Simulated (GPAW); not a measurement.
# Geometry or basis: what sets the conductance of ethane-1,2-diamine between two Cu chains, part 2 of 3

Aim: the conductance of ethane-1,2-diamine between two Cu chains after relaxation, and whether geometry, basis or functional moves it most.

GPAW 26.7.0; GPAW LCAO, PAW setups; relaxation of the junction within the symmetry of its start, lead ends held (the session's first sound run).

So far, transmission at the Fermi level (one spin): step 3 (GPAW, dzp) 0.00910.

### Step 4. GPAW, szp: basis = "szp(dzp)"

Level of this step: GPAW LCAO, PAW setups; Landauer transmission from Green's functions with principal layers (ASE), zero bias (GPAW).

The second zeta is dropped, the polarisation orbitals stay.

Input file run.py:

```python
import json
import numpy as np
from ase import Atoms
from ase.transport.calculators import TransportCalculator
from gpaw import GPAW, FermiDirac
from gpaw.lcao.tools import get_lcao_hamiltonian
from scipy.linalg import eigh

# The junction with lead layers at both ends, along the third cell vector
device = Atoms(
    ['Cu', 'Cu', 'Cu', 'Cu', 'Cu', 'Cu', 'N', 'H', 'H', 'H', 'H', 'C', 'C', 'H', 'H', 'H', 'H', 'N', 'Cu', 'Cu', 'Cu', 'Cu', 'Cu', 'Cu'],
    positions=[
        [4.52380, 4.50000, 1.15000],
        [4.52380, 4.50000, 3.45000],
        [4.52380, 4.50000, 5.75000],
        [4.52380, 4.50000, 8.05000],
        [4.52380, 4.50000, 10.35000],
        [4.02698, 4.50000, 12.58663],
        [3.61400, 4.50000, 14.57250],
        [3.00816, 5.32802, 14.74505],
        [3.00817, 3.67197, 14.74506],
        [5.37414, 5.39165, 15.31519],
        [5.37414, 3.60836, 15.31520],
        [4.74231, 4.50001, 15.53916],
        [4.30530, 4.50002, 17.01483],
        [3.67348, 5.39167, 17.23880],
        [3.67346, 3.60838, 17.23880],
        [6.03943, 3.67198, 17.80894],
        [6.03944, 5.32803, 17.80895],
        [5.43361, 4.50001, 17.98150],
        [5.02062, 4.50000, 19.96736],
        [4.52380, 4.50000, 22.20399],
        [4.52380, 4.50000, 24.50399],
        [4.52380, 4.50000, 26.80399],
        [4.52380, 4.50000, 29.10399],
        [4.52380, 4.50000, 31.40399]],
    cell=[[9.0476, 0.0, 0.0], [0.0, 9.0, 0.0], [0.0, 0.0, 32.55399]],
    pbc=True)

# One principal layer of the lead: the first 3 atoms of the device
lead = Atoms(
    ['Cu', 'Cu', 'Cu'],
    positions=[
        [4.52380, 4.50000, 1.15000],
        [4.52380, 4.50000, 3.45000],
        [4.52380, 4.50000, 5.75000]],
    cell=[[9.0476, 0.0, 0.0], [0.0, 9.0, 0.0], [0.0, 0.0, 6.9]],
    pbc=True)

settings = dict(mode='lcao', basis='szp(dzp)', xc='PBE', h=0.18,
                occupations=FermiDirac(0.1), maxiter=250,
                mixer=dict(beta=0.1, nmaxold=8, weight=100.0),
                convergence=dict(density=0.0001))
energies = np.arange(-2, 2 + 1e-9, 0.025)
eta = 0.0001
n1, n2 = 1, 1
# k and -k transmit alike, so half of the mesh across the current serves
mesh = [(i, j) for i in range(n1) for j in range(n2) if (i, j) <= (-i % n1, -j % n2)]
weights = np.array([1 if (i, j) == (-i % n1, -j % n2) else 2 for i, j in mesh]) / (n1 * n2)


def ground_state(atoms, size, txt):
    atoms.calc = GPAW(kpts={'size': size, 'gamma': True}, symmetry={'tolerance': 1e-3}, txt=txt, **settings)
    atoms.get_potential_energy()
    return atoms.calc.get_fermi_level()


def blocks(atoms, fermi, points, nz, cells):
    """H - E_F S and S between cell 0 and the cells above it, at each point across the current."""
    kz = np.arange(nz) / nz
    calc = atoms.calc.fixed_density(kpts=[(*k, z) for k in points for z in kz], symmetry='off', txt=None)
    H, S = get_lcao_hamiltonian(calc)
    H = (H - fermi * S).reshape(len(H), len(points), nz, *S.shape[1:])
    S = S.reshape(H.shape[1:])
    phases = [np.exp(-2j * np.pi * kz * R) / nz for R in cells]
    return [(np.einsum('skzij,z->ksij', H, p), np.einsum('kzij,z->kij', S, p)) for p in phases]


def pair(a, b):
    return np.block([[a, b], [b.T.conj(), a]])


def count_channels(h, s, cells, nk=240):
    """Half the number of times that the lead's bands cross each energy, unfolded to its shortest repeat."""
    b = len(h) // cells
    bands = []
    for k in (np.arange(nk + 1) + 0.5) / nk:
        hk, sk = h[:b, :b].copy(), s[:b, :b].copy()
        for R in range(1, cells):
            phase, block = np.exp(2j * np.pi * k * R), slice(R * b, (R + 1) * b)
            hk += h[:b, block] * phase + (h[:b, block] * phase).T.conj()
            sk += s[:b, block] * phase + (s[:b, block] * phase).T.conj()
        w, u = eigh(sk)
        x = u[:, w > 1e-5] / w[w > 1e-5]**0.5  # drop near-dependent combinations
        bands.append(np.r_[eigh(x.T.conj() @ hk @ x, eigvals_only=True), [1e9] * (w <= 1e-5).sum()])
    below = np.array(bands)[:, :, None] < energies
    return (below[1:] != below[:-1]).sum((0, 1)) / 2


fermi_lead = ground_state(lead, (1, 1, 16), 'lead.txt')
fermi_device = ground_state(device, (1, 1, 3), 'device.txt')
T, channels, eigen, tail, misfit, shifts = [], [], [], 0.0, 0.0, []
for first in range(0, len(mesh), 192):
    points = [(i / n1, j / n2) for i, j in mesh[first:first + 192]]
    (H0k, S0k), (H1k, S1k), (H2k, _) = blocks(lead, fermi_lead, points, 5, range(3))
    [(Hk, Sk)] = blocks(device, fermi_device, points, 2, [0])
    tail = max(tail, abs(H2k).max())
    for H0, S0, H1, S1, H, S in zip(H0k, S0k, H1k, S1k, Hk, Sk):
        n = len(S0)
        # Shift the lead onto the potential of the device's first layer
        shift = ((H[:, 0, 0] - H0[:, 0, 0]) / S0[0, 0]).real.mean()
        shifts.append(shift)
        misfit = max(misfit, abs(H[:, :n, :n] - H0 - shift * S0).max())
        Tk, Ck, Ek = [], [], []
        for s in range(len(H)):
            t = s % len(H0)  # a lead without moments serves both spins
            h1, s1 = pair(H0[t] + shift * S0, H1[t] + shift * S1), pair(S0, S1)
            leads = dict(h1=h1, s1=s1, energies=energies, eta=eta, eta1=eta, eta2=eta)
            calc = TransportCalculator(h=H[s], s=S, eigenchannels=3, **leads)
            Tk.append(calc.get_transmission())
            Ek.append(np.sort(calc.eigenchannels_ne, axis=0)[::-1])
            Ck.append(count_channels(h1, s1, 6))
        T.append(Tk)
        channels.append(Ck)
        eigen.append(Ek)
T, channels = np.array(T), np.array(channels)
mean, open_channels = np.einsum('kse,k->se', T, weights), np.einsum('kse,k->se', channels, weights)

print(f'basis functions: device {len(S)}, principal layer {n}')
print(f'Fermi level: lead {fermi_lead:.4f} eV, device {fermi_device:.4f} eV; lead shifted by {np.mean(shifts):.4f} eV')
print(f'largest coupling past the next layer {tail:.2e} eV, largest misfit of the first layer {misfit:.3f} eV')
print('  E-E_F (eV)   ' + 'T (one spin)  channels')
for e, t, c in zip(energies, mean.T, open_channels.T):
    print(f'{e:10.3f}  ', *[f'{x:11.4e}' for x in t], *[f'{x:9.4f}' for x in c])

kT = 8.617333e-5 * 300
fine = np.linspace(energies[0], energies[-1], 4001)
both = np.exp(np.interp(fine, energies, np.log(np.maximum(mean.sum(0) * 2 / len(mean), 1e-30))))
fermi = lambda mu: 1 / (1 + np.exp(np.clip((fine - mu) / kT, -200, 200)))
slope = fermi(0) * (1 - fermi(0)) / kT
G = np.trapezoid(both * slope, fine) / 2
seebeck = -np.trapezoid(both * slope * fine, fine) / (2 * G * 300) * 1e6
print(f'conductance at 300 K: {G:.5g} G0 a cell; thermopower {seebeck:.4g} uV/K')
bias = [0.1, 0.2, 0.5, 1.0, 1.5, 2.0]
current = [38.74 * np.trapezoid(both * (fermi(V / 2) - fermi(-V / 2)), fine) for V in bias]
for V, I in zip(bias, current):
    print(f'current from the zero-bias T(E) at {V} V: {I:.5g} uA')
zero = abs(energies).argmin()
json.dump(dict(energies=energies.tolist(), T=mean.tolist(), channels=open_channels.tolist(), G=G, seebeck=seebeck,
               bias=bias, current=current, tail=tail, misfit=misfit, shift=np.mean(shifts), n_device=len(S), n_lead=n,
               fermi=[fermi_lead, fermi_device], energy=device.get_potential_energy(),
               moments=device.get_magnetic_moments().tolist(), mesh=mesh, weights=weights.tolist(),
               T_k=T[:, :, zero].tolist(), eigen=np.array(eigen[0]).tolist()), open('result.json', 'w'))
```

Launch:

```console
$ OMP_NUM_THREADS=1 OPENBLAS_NUM_THREADS=1 python run.py
```

The program printed:

```text
basis functions: device 176, principal layer 27
Fermi level: lead -3.7238 eV, device -2.8030 eV; lead shifted by -0.0140 eV
largest coupling past the next layer 4.61e-05 eV, largest misfit of the first layer 0.038 eV
  E-E_F (eV)   T (one spin)  [channel counts left out]
    -2.000    6.0514e-03
    -1.975    6.2196e-03
    -1.950    6.3817e-03
    -1.925    6.5327e-03
    -1.900    6.6657e-03
    -1.875    6.7698e-03
    -1.850    6.8280e-03
    -1.825    6.8105e-03
    -1.800    6.6600e-03
    -1.775    6.2377e-03
    -1.750    4.9561e-03
    -1.725    6.5497e-03
    -1.700    1.1094e-02
    -1.675    1.5890e-02
    -1.650    1.9366e-02
    -1.625    2.2340e-02
[...]
1.825    1.0108e-01
     1.850    1.0627e-01
     1.875    1.1182e-01
     1.900    1.1776e-01
     1.925    1.2413e-01
     1.950    1.3095e-01
     1.975    1.3826e-01
     2.000    1.4610e-01
conductance at 300 K: 0.011981 G0 a cell; thermopower -18.85 uV/K
current from the zero-bias T(E) at 0.1 V: 0.092248 uA
current from the zero-bias T(E) at 0.2 V: 0.18161 uA
current from the zero-bias T(E) at 0.5 V: 0.49421 uA
current from the zero-bias T(E) at 1.0 V: 1.2099 uA
current from the zero-bias T(E) at 1.5 V: 2.0962 uA
current from the zero-bias T(E) at 2.0 V: 3.1889 uA
```

The job ended after 65 s (1 thread of Arm Neoverse V1, shared host; peak memory 1.5 GiB).

This step gave:

| Item | Value |
| --- | --- |
| conductance | 0.01198 G₀ |
| largest coupling past the next principal layer | 4.61e-5 eV |
| largest misfit of the first principal layer | 0.03758 eV |
| shift that aligns the lead | -0.01398 eV |
| basis functions of the junction | 176 |
| basis functions of a principal layer | 27 |
| transmission at the Fermi level (one spin) | 0.01219 |

One spin. Transmission, zone mean against energy, zero at the Fermi level:

| energy (eV) | transmission, zone mean |
| --- | --- |
| -2.000 | 0.00605 |
| -1.800 | 0.00666 |
| -1.600 | 0.0256 |
| -1.400 | 0.835 |
| -1.200 | 0.0364 |
| -1.000 | 0.0319 |
| -0.800 | 0.0267 |
| -0.600 | 0.0219 |
| -0.400 | 0.0189 |
| -0.200 | 0.0125 |
| 0.000 | 0.0122 |
| 0.200 | 0.0163 |
| 0.400 | 0.0194 |
| 0.600 | 0.0224 |
| 0.800 | 0.0259 |
| 1.000 | 0.0307 |
| 1.200 | 0.0379 |
| 1.400 | 0.0491 |
| 1.600 | 0.0669 |
| 1.800 | 0.0962 |
| 2.000 | 0.146 |

Not self-consistent under bias; the bias window is split evenly. The current through one cell, from the zero-bias transmission by bias:

| bias (V) | current through one cell, from the zero-bias transmission (μA) |
| --- | --- |
| 0.100 | 0.0922 |
| 0.200 | 0.182 |
| 0.500 | 0.494 |
| 1.000 | 1.21 |
| 1.500 | 2.10 |
| 2.000 | 3.19 |

Table of transmission of the three most open eigenchannels by energy, zero at the Fermi level:

| energy (eV) | channel 1 | channel 2 | channel 3 |
| --- | --- | --- | --- |
| -2.000 | 0.00605 | 0 | 0 |
| -1.900 | 0.00667 | 0 | 0 |
| -1.800 | 0.00666 | 0 | 0 |
| -1.700 | 0.00935 | 0.00174 | 5.4e-6 |
| -1.600 | 0.0243 | 0.00132 | 1.8e-5 |
| -1.500 | 0.0471 | 9.8e-4 | 1.9e-5 |
| -1.400 | 0.835 | 1.3e-5 | 9.3e-6 |
| -1.300 | 0.0275 | 7.9e-4 | 3.0e-6 |
| -1.200 | 0.0331 | 0.00265 | 6.0e-4 |
| -1.100 | 0.0302 | 0.00231 | 4.5e-4 |
| -1.000 | 0.0300 | 0.00148 | 3.4e-4 |
| -0.900 | 0.0277 | 0.00115 | 3.3e-4 |
| -0.800 | 0.0255 | 0.00101 | 2.6e-4 |
| -0.700 | 0.0228 | 9.4e-4 | 2.1e-4 |
| -0.600 | 0.0207 | 9.0e-4 | 2.1e-4 |
| -0.500 | 0.0214 | 9.0e-4 | 2.8e-4 |
| -0.400 | 0.0181 | 6.2e-4 | 1.9e-4 |
| -0.300 | 0.0172 | 3.3e-4 | 1.6e-4 |
| -0.200 | 0.0124 | 1.0e-4 | 3.9e-8 |
| -0.100 | 0.00772 | 3.9e-12 | 0 |
| 0.000 | 0.0122 | 0 | 0 |
| 0.100 | 0.0145 | 0 | 0 |
| 0.200 | 0.0163 | 0 | 0 |
| 0.300 | 0.0179 | 0 | 0 |
| 0.400 | 0.0194 | 0 | 0 |
| 0.500 | 0.0209 | 0 | 0 |
| 0.600 | 0.0224 | 0 | 0 |
| 0.700 | 0.0240 | 0 | 0 |
| 0.800 | 0.0259 | 0 | 0 |
| 0.900 | 0.0281 | 0 | 0 |
| 1.000 | 0.0307 | 0 | 0 |
| 1.100 | 0.0340 | 0 | 0 |
| 1.200 | 0.0379 | 0 | 0 |
| 1.300 | 0.0429 | 0 | 0 |
| 1.400 | 0.0491 | 0 | 0 |
| 1.500 | 0.0569 | 0 | 0 |
| 1.600 | 0.0669 | 0 | 0 |
| 1.700 | 0.0797 | 0 | 0 |
| 1.800 | 0.0962 | 0 | 0 |
| 1.900 | 0.118 | 0 | 0 |
| 2.000 | 0.146 | 0 | 0 |

The conductance, 0.0120 G₀, lies 33 % above that of the dzp run. At -0.125 eV T drops to or jumps from 0.00327 where the lead's channel count changes: a band edge of the lead lies in the thermal window, and enters the average.

### Step 5. GPAW, sz: basis = "sz(dzp)"

The minimal basis is the cheapest rung: no second zeta and no polarisation.

Edit run.py of step 4 so:

```diff
@@ -49,3 +49,3 @@
 
-settings = dict(mode='lcao', basis='szp(dzp)', xc='PBE', h=0.18,
+settings = dict(mode='lcao', basis='sz(dzp)', xc='PBE', h=0.18,
                 occupations=FermiDirac(0.1), maxiter=250,
```

The program printed:

```text
basis functions: device 96, principal layer 18
Fermi level: lead -3.5220 eV, device -2.5484 eV; lead shifted by 0.0043 eV
largest coupling past the next layer 4.64e-05 eV, largest misfit of the first layer 0.049 eV
  E-E_F (eV)   T (one spin)  [channel counts left out]
    -2.000    6.0100e-03
    -1.975    5.9933e-03
    -1.950    5.9387e-03
[...]
1.975    2.6591e-01
     2.000    2.8305e-01
conductance at 300 K: 0.0098956 G0 a cell; thermopower -21.05 uV/K
current from the zero-bias T(E) at 0.1 V: 0.076357 uA
current from the zero-bias T(E) at 0.2 V: 0.15165 uA
current from the zero-bias T(E) at 0.5 V: 0.41126 uA
current from the zero-bias T(E) at 1.0 V: 1.0256 uA
current from the zero-bias T(E) at 1.5 V: 1.826 uA
current from the zero-bias T(E) at 2.0 V: 2.9474 uA
```

Wall time 50 s (1 thread); peak memory 1.4 GiB.

Numbers from this step:

- conductance: 0.009896 G₀
- largest coupling past the next principal layer: 4.64e-5 eV
- largest misfit of the first principal layer: 0.04870 eV
- shift that aligns the lead: 0.004276 eV
- basis functions of the junction: 96
- basis functions of a principal layer: 18
- transmission at the Fermi level (one spin): 0.01003

One spin. Transmission, zone mean against energy, zero at the Fermi level:

| energy (eV) | transmission, zone mean |
| --- | --- |
| -2.000 | 0.00601 |
| -1.900 | 0.00563 |
| -1.800 | 0.00133 |
| -1.700 | 0.0296 |
| -1.600 | 0.911 |
| -1.500 | 0.0245 |
| -1.400 | 0.0251 |
| -1.300 | 0.0270 |
| -1.200 | 0.0268 |
| -1.100 | 0.0458 |
| -1.000 | 0.0272 |
| -0.900 | 0.0249 |
| -0.800 | 0.0199 |
| -0.700 | 0.0163 |
| -0.600 | 0.0146 |
| -0.500 | 0.0158 |
| -0.400 | 0.0137 |
| -0.300 | 0.0127 |
| -0.200 | 0.00880 |
| -0.100 | 0.00565 |
| 0.000 | 0.0100 |
| 0.100 | 0.0124 |
| 0.200 | 0.0146 |
| 0.300 | 0.0167 |
| 0.400 | 0.0190 |
| 0.500 | 0.0215 |
| 0.600 | 0.0243 |
| 0.700 | 0.0275 |
| 0.800 | 0.0311 |
| 0.900 | 0.0353 |
| 1.000 | 0.0407 |
| 1.100 | 0.0470 |
| 1.200 | 0.0548 |
| 1.300 | 0.0644 |
| 1.400 | 0.0767 |
| 1.500 | 0.0923 |
| 1.600 | 0.113 |
| 1.700 | 0.139 |
| 1.800 | 0.174 |
| 1.900 | 0.221 |
| 2.000 | 0.283 |

The conductance, 0.00990 G₀, lies 10 % above that of the dzp run.

### Step 6. RPBE in the dzp basis: xc = "RPBE"

Back in the dzp basis, the functional changes from PBE to RPBE, to set the spread between functionals beside that between bases.

Edit run.py of step 5 so:

```diff
@@ -49,3 +49,3 @@
 
-settings = dict(mode='lcao', basis='sz(dzp)', xc='PBE', h=0.18,
+settings = dict(mode='lcao', basis='dzp', xc='RPBE', h=0.18,
                 occupations=FermiDirac(0.1), maxiter=250,
```

The program printed:

```text
basis functions: device 272, principal layer 45
Fermi level: lead -3.5270 eV, device -2.6994 eV; lead shifted by 0.0022 eV
largest coupling past the next layer 5.01e-05 eV, largest misfit of the first layer 0.025 eV
  E-E_F (eV)   T (one spin)  [channel counts left out]
    -2.000    1.0268e-02
    -1.975    1.0687e-02
    -1.950    1.1120e-02
[...]
1.975    1.2935e-01
     2.000    1.4071e-01
conductance at 300 K: 0.0089363 G0 a cell; thermopower -9.834 uV/K
current from the zero-bias T(E) at 0.1 V: 0.069052 uA
current from the zero-bias T(E) at 0.2 V: 0.13705 uA
current from the zero-bias T(E) at 0.5 V: 0.35198 uA
current from the zero-bias T(E) at 1.0 V: 0.81957 uA
current from the zero-bias T(E) at 1.5 V: 1.3989 uA
current from the zero-bias T(E) at 2.0 V: 2.0612 uA
```

It took 81 s on 1 thread; peak memory 1.5 GiB.

Numbers from this step:

| Property | Result |
| --- | --- |
| conductance | 0.008936 G₀ |
| largest coupling past the next principal layer | 5.01e-5 eV |
| largest misfit of the first principal layer | 0.02458 eV |
| shift that aligns the lead | 0.002213 eV |
| basis functions of the junction | 272 |
| basis functions of a principal layer | 45 |
| transmission at the Fermi level (one spin) | 0.008999 |

The conductance, 0.00894 G₀, lies 1.0 % below that of the dzp run.

### Step 7. Without the relaxation: geometry = "as built"

The dzp basis with PBE on the structure as first built shows what the relaxation was worth.

Edit run.py of step 6 so:

```diff
@@ -17,16 +17,16 @@
         [4.52380, 4.50000, 10.35000],
-        [4.02698, 4.50000, 12.58663],
-        [3.61400, 4.50000, 14.57250],
-        [3.00816, 5.32802, 14.74505],
-        [3.00817, 3.67197, 14.74506],
-        [5.37414, 5.39165, 15.31519],
-        [5.37414, 3.60836, 15.31520],
-        [4.74231, 4.50001, 15.53916],
-        [4.30530, 4.50002, 17.01483],
-        [3.67348, 5.39167, 17.23880],
-        [3.67346, 3.60838, 17.23880],
-        [6.03943, 3.67198, 17.80894],
-        [6.03944, 5.32803, 17.80895],
-        [5.43361, 4.50001, 17.98150],
-        [5.02062, 4.50000, 19.96736],
+        [4.52380, 4.50000, 12.65000],
+        [3.85750, 4.50000, 14.50390],
+        [3.25000, 5.31360, 14.59976],
+        [3.25001, 3.68639, 14.59977],
+        [5.48831, 5.38160, 15.46361],
+        [5.48831, 3.61841, 15.46362],
+        [4.84759, 4.50001, 15.57855],
+        [4.20002, 4.50002, 16.97544],
+        [3.55931, 5.38162, 17.09038],
+        [3.55929, 3.61843, 17.09038],
+        [5.79759, 3.68640, 17.95423],
+        [5.79760, 5.31361, 17.95424],
+        [5.19011, 4.50001, 18.05010],
+        [4.52380, 4.50000, 19.90399],
         [4.52380, 4.50000, 22.20399],
@@ -49,3 +49,3 @@
 
-settings = dict(mode='lcao', basis='dzp', xc='RPBE', h=0.18,
+settings = dict(mode='lcao', basis='dzp', xc='PBE', h=0.18,
                 occupations=FermiDirac(0.1), maxiter=250,
```

The program printed:

```text
basis functions: device 272, principal layer 45
Fermi level: lead -3.6865 eV, device -2.8242 eV; lead shifted by 0.0017 eV
largest coupling past the next layer 4.59e-05 eV, largest misfit of the first layer 0.029 eV
  E-E_F (eV)   T (one spin)  [channel counts left out]
    -2.000    4.2098e-04
    -1.975    4.9514e-04
    -1.950    4.5568e-04
[...]
1.975    3.7968e-02
     2.000    3.9978e-02
conductance at 300 K: 0.019333 G0 a cell; thermopower 8.728 uV/K
current from the zero-bias T(E) at 0.1 V: 0.15038 uA
current from the zero-bias T(E) at 0.2 V: 0.30486 uA
current from the zero-bias T(E) at 0.5 V: 0.80941 uA
current from the zero-bias T(E) at 1.0 V: 1.5949 uA
current from the zero-bias T(E) at 1.5 V: 2.3472 uA
current from the zero-bias T(E) at 2.0 V: 3.1605 uA
```

Wall time 83 s (1 thread); peak memory 1.5 GiB.

This step gave:

```
conductance                                    : 0.01933 G₀
largest coupling past the next principal layer : 4.59e-5 eV
largest misfit of the first principal layer    : 0.02898 eV
shift that aligns the lead                     : 0.001669 eV
transmission at the Fermi level (one spin)     : 0.01916
```

The conductance, 0.0193 G₀, lies 114 % above that of the dzp run.

### Step 8. Cost and result by level

Times are for 1 thread of Arm Neoverse V1, shared host. The series side by side:

| no. | run | conductance (G₀) | time | memory (GiB) |
| --- | --- | --- | --- | --- |
| 1 | dzp | 0.009030 | 80 s | 1.5 |
| 2 | szp | 0.01198 | 65 s | 1.5 |
| 3 | sz | 0.009896 | 50 s | 1.4 |
| 4 | dzp RPBE | 0.008936 | 81 s | 1.5 |
| 5 | asbuilt | 0.01933 | 83 s | 1.5 |

### Step 9. The levels side by side

The curves are compared point by point over the common energies.

This step: comparison of transmission and cost over codes, levels and geometry (GPAW 26.7.0).

Ladder, by row:

| step | code | T at the Fermi level (sum over the listed spins) | conductance (G0) | r.m.s. T(E) from the first | wall time (s) | peak memory (GiB) | threads |
| --- | --- | --- | --- | --- | --- | --- | --- |
| dzp | GPAW | 0.009101 | 0.00903 | 0 | 79.78 | 1.52 | 1 |
| szp | GPAW | 0.01219 | 0.01198 | 0.09629 | 65.4 | 1.49 | 1 |
| sz | GPAW | 0.01003 | 0.009896 | 0.09981 | 50.16 | 1.42 | 1 |
| dzp-RPBE | GPAW | 0.008999 | 0.008936 | 0.01123 | 80.73 | 1.52 | 1 |
| asbuilt | GPAW | 0.01916 | 0.01933 | 0.1097 | 82.77 | 1.53 | 1 |

The transmission, zone mean, sum over the listed spins by energy, zero at the Fermi level:

| energy (eV) | dzp | szp | sz | dzp-RPBE | asbuilt |
| --- | --- | --- | --- | --- | --- |
| -2.0000 | 0.0103 | 0.00605 | 0.00601 | 0.0103 | 4.2e-4 |
| -1.7500 | 0.232 | 0.00496 | 0.0284 | 0.125 | 0.652 |
| -1.6000 | 0.136 | 0.0256 | 0.911 | 0.139 | 0.0469 |
| -1.5000 | 0.559 | 0.0481 | 0.0245 | 0.484 | 0.0430 |
| -1.4000 | 0.0125 | 0.835 | 0.0251 | 0.0122 | 0.0549 |
| -1.2500 | 0.0231 | 0.0354 | 0.0266 | 0.0242 | 0.0497 |
| -1.0000 | 0.0177 | 0.0319 | 0.0272 | 0.0171 | 0.0297 |
| -0.7500 | 0.0165 | 0.0255 | 0.0178 | 0.0162 | 0.0261 |
| -0.5000 | 0.0112 | 0.0226 | 0.0158 | 0.0121 | 0.0236 |
| -0.2500 | 0.0105 | 0.0160 | 0.0108 | 0.0102 | 0.0268 |
| 0.0000 | 0.00910 | 0.0122 | 0.0100 | 0.00900 | 0.0192 |
| 0.2500 | 0.0113 | 0.0171 | 0.0156 | 0.0112 | 0.0162 |
| 0.5000 | 0.0132 | 0.0209 | 0.0215 | 0.0132 | 0.0147 |
| 0.7500 | 0.0155 | 0.0249 | 0.0292 | 0.0158 | 0.0140 |
| 1.0000 | 0.0188 | 0.0307 | 0.0407 | 0.0196 | 0.0141 |
| 1.2500 | 0.0247 | 0.0403 | 0.0593 | 0.0262 | 0.0155 |
| 1.5000 | 0.0360 | 0.0569 | 0.0923 | 0.0390 | 0.0189 |
| 1.7500 | 0.0598 | 0.0874 | 0.156 | 0.0673 | 0.0257 |
| 2.0000 | 0.118 | 0.146 | 0.283 | 0.141 | 0.0400 |

(Continued in part 3 of 3.)

[Logs are printed without paths, hosts, clocks, repeated set-up lines and the standing remarks that a program may print on its own settings, such as how far it seeks lower states.]

[Hosts, paths, dates, database ids (printed as entryN), source tags and the programs' standing remarks are cut or masked in the printed files.]
